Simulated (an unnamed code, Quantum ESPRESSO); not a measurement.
**NaBeBr3 (invented, perovskite type): band edges in two programs**

Aim: do two plane-wave programs agree on the gap, masses and deformation potentials of NaBeBr3 (invented, perovskite type)?

Calculated with Quantum ESPRESSO 7.5 and the unnamed code; DFT PBE, scalar-relativistic, plane waves, GBRV ultrasoft pseudopotentials, in the first sound run; inputs show where later runs differ.

**1. Starting point**

Symmetry: Pm-3m, No. 221, cubic system. The conventional cell has a = 4.956 Å, b = 4.956 Å, c = 4.956 Å, α = 90.00°, β = 90.00°, γ = 90.00°. Nearest to Na lie 12 Br at 3.50 Å. Be has 6 Br at 2.48 Å nearest. Nearest to Br lie 2 Be at 2.48 Å and 4 Na at 3.50 Å. Farther neighbours and most contacts between anions are not listed.

**2. Ground state, Quantum ESPRESSO**

The self-consistent density of the unstrained cell, on which its band runs build.

File scf.in:

```
&control
   calculation = 'scf'
   prefix = 'x'
   outdir = './tmp'
   pseudo_dir = './pseudo'
   tprnfor = .true.
   tstress = .true.
/
&system
   ibrav = 0
   nat = 5
   ntyp = 3
   ecutwfc = 45.0
   ecutrho = 270.0
   occupations = 'fixed'
   nbnd = 19
/
&electrons
   conv_thr = 1.0d-12
   mixing_beta = 0.7
   electron_maxstep = 100
/
ATOMIC_SPECIES
 Na     22.9898  Na.upf
 Be      9.0122  Be.upf
 Br     79.9040  Br.upf
CELL_PARAMETERS angstrom
     4.955744342    0.000000000    0.000000000
     0.000000000    4.955744342    0.000000000
     0.000000000    0.000000000    4.955744342
ATOMIC_POSITIONS crystal
 Na     0.000000000   0.000000000   0.000000000
 Be     0.500000000   0.500000000   0.500000000
 Br     0.500000000   0.500000000   0.000000000
 Br     0.500000000   0.000000000   0.500000000
 Br     0.000000000   0.500000000   0.500000000
K_POINTS automatic
 6 6 6 0 0 0
```

Launch:

```sh
$ OMP_NUM_THREADS=1 mpirun -n 4 pw.x -nk 4 -in scf.in > scf.out
```

The log of the run:

```text
Program PWSCF v.7.5

     This program is part of the open-source Quantum ESPRESSO suite
     for quantum simulation of materials; please cite
         "P. Giannozzi et al., J. Phys.:Condens. Matter 21 395502 (2009);
         "P. Giannozzi et al., J. Phys.:Condens. Matter 29 465901 (2017);
         "P. Giannozzi et al., J. Chem. Phys. 152 154105 (2020);
     in publications or presentations arising from this work. More details at

     Message from routine setup:
     using ibrav=0 with symmetry is DISCOURAGED, use correct ibrav instead

     G-vector sticks info
     --------------------
     sticks:   dense  smooth     PW     G-vecs:    dense   smooth      PW
     Sum        1885    1245    373                61445    33371    5449

     Using Slab Decomposition

     bravais-lattice index     =            0
     lattice parameter (alat)  =       9.3650  a.u.
     unit-cell volume          =     821.3406 (a.u.)^3
     number of atoms/cell      =            5
     number of atomic types    =            3
     number of electrons       =        34.00
     number of Kohn-Sham states=           19
     kinetic-energy cutoff     =      45.0000  Ry
     charge density cutoff     =     270.0000  Ry
     scf convergence threshold =      1.0E-12
     mixing beta               =       0.7000
     number of iterations used =            8  plain     mixing
     Exchange-correlation=  SLA  PW   PBX  PBC
                           (   1   4   3   4   0   0   0)

     celldm(1)=   9.365000  celldm(2)=   0.000000  celldm(3)=   0.000000
     celldm(4)=   0.000000  celldm(5)=   0.000000  celldm(6)=   0.000000

     crystal axes: (cart. coord. in units of alat)
               a(1) = (   1.000000   0.000000   0.000000 )
               a(2) = (   0.000000   1.000000   0.000000 )
               a(3) = (   0.000000   0.000000   1.000000 )

     reciprocal axes: (cart. coord. in units 2 pi/alat)
               b(1) = (  1.000000  0.000000  0.000000 )
               b(2) = (  0.000000  1.000000  0.000000 )
               b(3) = (  0.000000  0.000000  1.000000 )

     PseudoPot. # 1 for Na read from file:
     ./pseudo/Na.upf
     Pseudo is Ultrasoft, Zval =  9.0
     Using radial grid of  819 points,  5 beta functions with:
                l(1) =   0
                l(2) =   0
                l(3) =   1
                l(4) =   1
                l(5) =   2
     Q(r) pseudized with  8 coefficients,  rinner =    1.250   1.250   1.250
                                                       1.250   1.250

     PseudoPot. # 2 for Be read from file:
     ./pseudo/Be.upf
     Pseudo is Ultrasoft, Zval =  4.0
     Using radial grid of  769 points,  6 beta functions with:
                l(1) =   0
                l(2) =   0
                l(3) =   0
                l(4) =   1
                l(5) =   1
                l(6) =   2
     Q(r) pseudized with 10 coefficients,  rinner =    1.000   1.000   1.000
                                                       1.000   1.000

     PseudoPot. # 3 for Br read from file:
     ./pseudo/Br.upf
     Pseudo is Ultrasoft + core correction, Zval =  7.0
     Using radial grid of  879 points,  6 beta functions with:
                l(1) =   0
                l(2) =   0
                l(3) =   1
                l(4) =   1
                l(5) =   2
                l(6) =   2
     Q(r) pseudized with  8 coefficients,  rinner =    1.100   1.100   1.100
                                                       1.100   1.100

     atomic species   valence    mass     pseudopotential
     Na                9.00    22.98980     Na( 1.00)
     Be                4.00     9.01220     Be( 1.00)
     Br                7.00    79.90400     Br( 1.00)

     48 Sym. Ops., with inversion, found

   Cartesian axes

     site n.     atom                  positions (alat units)
         1        Na     tau(   1) = (   0.0000000   0.0000000   0.0000000  )
         2        Be     tau(   2) = (   0.5000000   0.5000000   0.5000000  )
         3        Br     tau(   3) = (   0.5000000   0.5000000   0.0000000  )
         4        Br     tau(   4) = (   0.5000000   0.0000000   0.5000000  )
         5        Br     tau(   5) = (   0.0000000   0.5000000   0.5000000  )

     number of k points=    20
                       cart. coord. in units 2pi/alat
        k(    1) = (   0.0000000   0.0000000   0.0000000), wk =   0.0092593
        k(    2) = (   0.0000000   0.0000000   0.1666667), wk =   0.0555556
        k(    3) = (   0.0000000   0.0000000   0.3333333), wk =   0.0555556
        k(    4) = (   0.0000000   0.0000000  -0.5000000), wk =   0.0277778
        k(    5) = (   0.0000000   0.1666667   0.1666667), wk =   0.1111111
        k(    6) = (   0.0000000   0.1666667   0.3333333), wk =   0.2222222
        k(    7) = (   0.0000000   0.1666667  -0.5000000), wk =   0.1111111
        k(    8) = (   0.0000000   0.3333333   0.3333333), wk =   0.1111111
        k(    9) = (   0.0000000   0.3333333  -0.5000000), wk =   0.1111111
        k(   10) = (   0.0000000  -0.5000000  -0.5000000), wk =   0.0277778
        k(   11) = (   0.1666667   0.1666667   0.1666667), wk =   0.0740741
        k(   12) = (   0.1666667   0.1666667   0.3333333), wk =   0.2222222
        k(   13) = (   0.1666667   0.1666667  -0.5000000), wk =   0.1111111
        k(   14) = (   0.1666667   0.3333333   0.3333333), wk =   0.2222222
        k(   15) = (   0.1666667   0.3333333  -0.5000000), wk =   0.2222222
        k(   16) = (   0.1666667  -0.5000000  -0.5000000), wk =   0.0555556
        k(   17) = (   0.3333333   0.3333333   0.3333333), wk =   0.0740741
        k(   18) = (   0.3333333   0.3333333  -0.5000000), wk =   0.1111111
        k(   19) = (   0.3333333  -0.5000000  -0.5000000), wk =   0.0555556
        k(   20) = (  -0.5000000  -0.5000000  -0.5000000), wk =   0.0092593

     Dense  grid:    61445 G-vectors     FFT dimensions: (  50,  50,  50)

     Smooth grid:    33371 G-vectors     FFT dimensions: (  40,  40,  40)

     Initial potential from superposition of free atoms

     starting charge      33.9935, renormalised to      34.0000
     Starting wfcs are   22 randomized atomic wfcs

     per-process dynamical memory:    50.1 Mb

     Self-consistent Calculation

     iteration #  1     ecut=    45.00 Ry     beta= 0.70
     Davidson diagonalization with overlap
     ethr =  1.00E-02,  avg # of iterations =  2.5

     Threshold (ethr) on eigenvalues was too large:
     Diagonalizing with lowered threshold

     Davidson diagonalization with overlap
     ethr =  2.79E-04,  avg # of iterations =  2.4

     total energy              =    -264.42753640 Ry
     estimated scf accuracy    <       0.08567924 Ry

     iteration #  2     ecut=    45.00 Ry     beta= 0.70
     Davidson diagonalization with overlap
     ethr =  2.52E-04,  avg # of iterations =  2.4

     total energy              =    -264.44906624 Ry
     estimated scf accuracy    <       0.01180202 Ry

     iteration #  3     ecut=    45.00 Ry     beta= 0.70
     Davidson diagonalization with overlap
     ethr =  3.47E-05,  avg # of iterations =  2.2

     total energy              =    -264.45106315 Ry
     estimated scf accuracy    <       0.00030115 Ry

     iteration #  4     ecut=    45.00 Ry     beta= 0.70
     Davidson diagonalization with overlap
     ethr =  8.86E-07,  avg # of iterations =  6.2

     total energy              =    -264.45116902 Ry
     estimated scf accuracy    <       0.00011151 Ry

     iteration #  5     ecut=    45.00 Ry     beta= 0.70
     Davidson diagonalization with overlap
     ethr =  3.28E-07,  avg # of iterations =  2.0

     total energy              =    -264.45117320 Ry
     estimated scf accuracy    <       0.00001256 Ry

     iteration #  6     ecut=    45.00 Ry     beta= 0.70
     Davidson diagonalization with overlap
     ethr =  3.69E-08,  avg # of iterations =  3.8

     total energy              =    -264.45117849 Ry
     estimated scf accuracy    <       0.00000115 Ry

     iteration #  7     ecut=    45.00 Ry     beta= 0.70
     Davidson diagonalization with overlap
     ethr =  3.38E-09,  avg # of iterations =  2.6

     total energy              =    -264.45117865 Ry
     estimated scf accuracy    <       0.00000016 Ry

     iteration #  8     ecut=    45.00 Ry     beta= 0.70
     Davidson diagonalization with overlap
     ethr =  4.84E-10,  avg # of iterations =  2.5

     total energy              =    -264.45117869 Ry
     estimated scf accuracy    <       0.00000002 Ry

     iteration #  9     ecut=    45.00 Ry     beta= 0.70
     Davidson diagonalization with overlap
     ethr =  4.42E-11,  avg # of iterations =  4.0

     total energy              =    -264.45117870 Ry
     estimated scf accuracy    <          5.8E-10 Ry

     iteration # 10     ecut=    45.00 Ry     beta= 0.70
     Davidson diagonalization with overlap
     ethr =  1.69E-12,  avg # of iterations =  4.5

     total energy              =    -264.45117870 Ry
     estimated scf accuracy    <          6.9E-11 Ry

     iteration # 11     ecut=    45.00 Ry     beta= 0.70
     Davidson diagonalization with overlap
     ethr =  2.03E-13,  avg # of iterations =  3.2

     total energy              =    -264.45117870 Ry
     estimated scf accuracy    <          3.7E-12 Ry

     iteration # 12     ecut=    45.00 Ry     beta= 0.70
     Davidson diagonalization with overlap
     ethr =  1.00E-13,  avg # of iterations =  1.0

     End of self-consistent calculation

          k = 0.0000 0.0000 0.0000 (  4139 PWs)   bands (ev):

   -98.5711 -48.2308 -20.1342 -20.1342 -20.1342 -11.4809 -10.1706 -10.1706
    -1.1144  -1.1144  -1.1144   2.1474   2.1474   2.1474   2.5048   2.5048
     2.5048   4.2367   6.5464

          k = 0.0000 0.0000 0.1667 (  4164 PWs)   bands (ev):

   -98.5711 -48.2308 -20.1344 -20.1342 -20.1342 -11.4154 -10.2634 -10.1672
    -1.0409  -1.0409  -0.9879   2.0223   2.0307   2.0307   2.0538   2.4294
     2.4294   4.7256   7.0142

          k = 0.0000 0.0000 0.3333 (  4152 PWs)   bands (ev):

   -98.5711 -48.2308 -20.1349 -20.1341 -20.1341 -11.2410 -10.4914 -10.1605
    -0.8705  -0.8705  -0.6511   1.2153   1.6899   1.6899   1.8790   2.3849
     2.3849   5.8435   8.0305

          k = 0.0000 0.0000-0.5000 (  4140 PWs)   bands (ev):

   -98.5711 -48.2308 -20.1351 -20.1341 -20.1341 -11.0951 -10.6636 -10.1571
    -0.7686  -0.7686  -0.3746   0.7582   1.4932   1.4932   1.7970   2.3813
     2.3813   7.1885   7.6935

          k = 0.0000 0.1667 0.1667 (  4160 PWs)   bands (ev):

   -98.5711 -48.2308 -20.1344 -20.1344 -20.1341 -11.3519 -10.2977 -10.2153
    -1.2702  -0.9659  -0.5627   1.3992   1.9443   1.9788   2.1769   2.2914
     2.5491   5.0408   7.3878

          k = 0.0000 0.1667 0.3333 (  4171 PWs)   bands (ev):

   -98.5711 -48.2308 -20.1348 -20.1343 -20.1341 -11.1824 -10.4923 -10.2275
    -1.3217  -0.7915  -0.0243   0.7678   1.5800   1.6985   2.1887   2.2103
     2.4914   5.9939   8.2725

          k = 0.0000 0.1667-0.5000 (  4192 PWs)   bands (ev):

   -98.5711 -48.2308 -20.1350 -20.1343 -20.1341 -11.0377 -10.6572 -10.2256
    -1.2981  -0.6865   0.3361   0.4574   1.3126   1.5058   2.1811   2.2791
     2.3607   7.2686   7.7563

          k = 0.0000 0.3333 0.3333 (  4192 PWs)   bands (ev):

   -98.5711 -48.2308 -20.1348 -20.1347 -20.1341 -11.0241 -10.5305 -10.3661
    -1.6232  -0.6052   0.2303   0.6806   1.4943   1.6792   1.8247   2.1341
     2.8963   6.5349   8.7830

          k = 0.0000 0.3333-0.5000 (  4180 PWs)   bands (ev):

[...]
2.9832   7.5070   7.7899

          k = 0.0000-0.5000-0.5000 (  4196 PWs)   bands (ev):

[...]
3.2379   7.7468   7.7469

          k = 0.1667 0.1667 0.1667 (  4163 PWs)   bands (ev):

[...]
2.5725   5.2672   7.6573

          k = 0.1667 0.1667 0.3333 (  4189 PWs)   bands (ev):

[...]
2.5702   6.0925   8.3570

          k = 0.1667 0.1667-0.5000 (  4196 PWs)   bands (ev):

[...]
2.5375   7.3006   7.7652

          k = 0.1667 0.3333 0.3333 (  4206 PWs)   bands (ev):

[...]
2.9028   6.5290   8.4198

          k = 0.1667 0.3333-0.5000 (  4192 PWs)   bands (ev):

[...]
2.9951   7.4386   7.7016

          k = 0.1667-0.5000-0.5000 (  4204 PWs)   bands (ev):

[...]
3.2432   7.6443   7.6443

          k = 0.3333 0.3333 0.3333 (  4197 PWs)   bands (ev):

   -98.5711 -48.2308 -20.1347 -20.1346 -20.1346 -10.8630 -10.5156 -10.5156
    -2.5630   0.2193   0.3243   0.3243   1.2958   1.2958   2.9004   2.9004
     2.9382   6.6443   7.7934

          k = 0.3333 0.3333-0.5000 (  4176 PWs)   bands (ev):

   -98.5711 -48.2308 -20.1348 -20.1346 -20.1346 -10.7475 -10.6275 -10.5107
    -2.7301   0.0735   0.2022   0.3304   1.2870   1.9151   2.8610   2.9180
     3.0677   7.2860   7.4147

          k = 0.3333-0.5000-0.5000 (  4204 PWs)   bands (ev):

   -98.5711 -48.2308 -20.1348 -20.1348 -20.1346 -10.6272 -10.6219 -10.6219
    -2.9196  -0.0438   0.1709   0.1709   1.6111   2.2591   2.9642   2.9642
     3.2539   7.2295   7.3468

          k =-0.5000-0.5000-0.5000 (  4224 PWs)   bands (ev):

   -98.5711 -48.2308 -20.1347 -20.1347 -20.1347 -10.6165 -10.6165 -10.6165
    -3.1280  -0.0085  -0.0085  -0.0085   2.2655   2.2655   3.2592   3.2592
     3.2592   6.9254   7.1576

     highest occupied, lowest unoccupied level (ev):     3.2592    4.2367

!    total energy              =    -264.45117870 Ry
     estimated scf accuracy    <          6.6E-13 Ry

     The total energy is the sum of the following terms:
     one-electron contribution =    -100.69494991 Ry
     hartree contribution      =      57.69378055 Ry
     xc contribution           =     -97.83963807 Ry
     ewald contribution        =    -123.61037127 Ry

     convergence has been achieved in  12 iterations

     Forces acting on atoms (cartesian axes, Ry/au):

     atom    1 type  1   force =     0.00000000    0.00000000    0.00000000
     atom    2 type  2   force =     0.00000000    0.00000000    0.00000000
     atom    3 type  3   force =     0.00000000    0.00000000    0.00000000
     atom    4 type  3   force =     0.00000000    0.00000000    0.00000000
     atom    5 type  3   force =     0.00000000    0.00000000    0.00000000

     Total force =     0.000000     Total SCF correction =     0.000000

     Computing stress (Cartesian axis) and pressure

          total   stress  (Ry/bohr**3)                   (kbar)     P=        0.10
   0.00000070   0.00000000   0.00000000            0.10        0.00        0.00
   0.00000000   0.00000070   0.00000000            0.00        0.10        0.00
   0.00000000   0.00000000   0.00000070            0.00        0.00        0.10

     Writing all to output data dir ./tmp/x.save/ :
     XML data file, charge density, pseudopotentials, collected wavefunctions

   JOB DONE.
```

It took 9.2 s on 4 MPI ranks of Intel Xeon 6975P-C (Granite Rapids), shared host; peak memory 0.16 GiB; 36 s of CPU time.

This step gave:

```yaml
free_energy: -3598.0416 eV
energy_per_atom: -719.6083 eV
volume_per_atom: 24.34 Å³
pressure: 0.01 GPa
gap_on_the_ground_state_mesh: 0.9775 eV
```

At this level the gap is 0.98 eV on the k-mesh of the self-consistent run, which can miss the band edges.

(Continued in part 2 of 5.)

[Launcher and loader lines and one remark on files are left out of these logs.]

[Logs are printed without paths, hosts, clocks, repeated set-up lines and the standing remarks that a program may print on its own settings, such as how far it seeks lower states.]

[Hosts, paths, dates, database ids (printed as entryN), source tags and the programs' standing remarks are cut or masked in the printed files.]
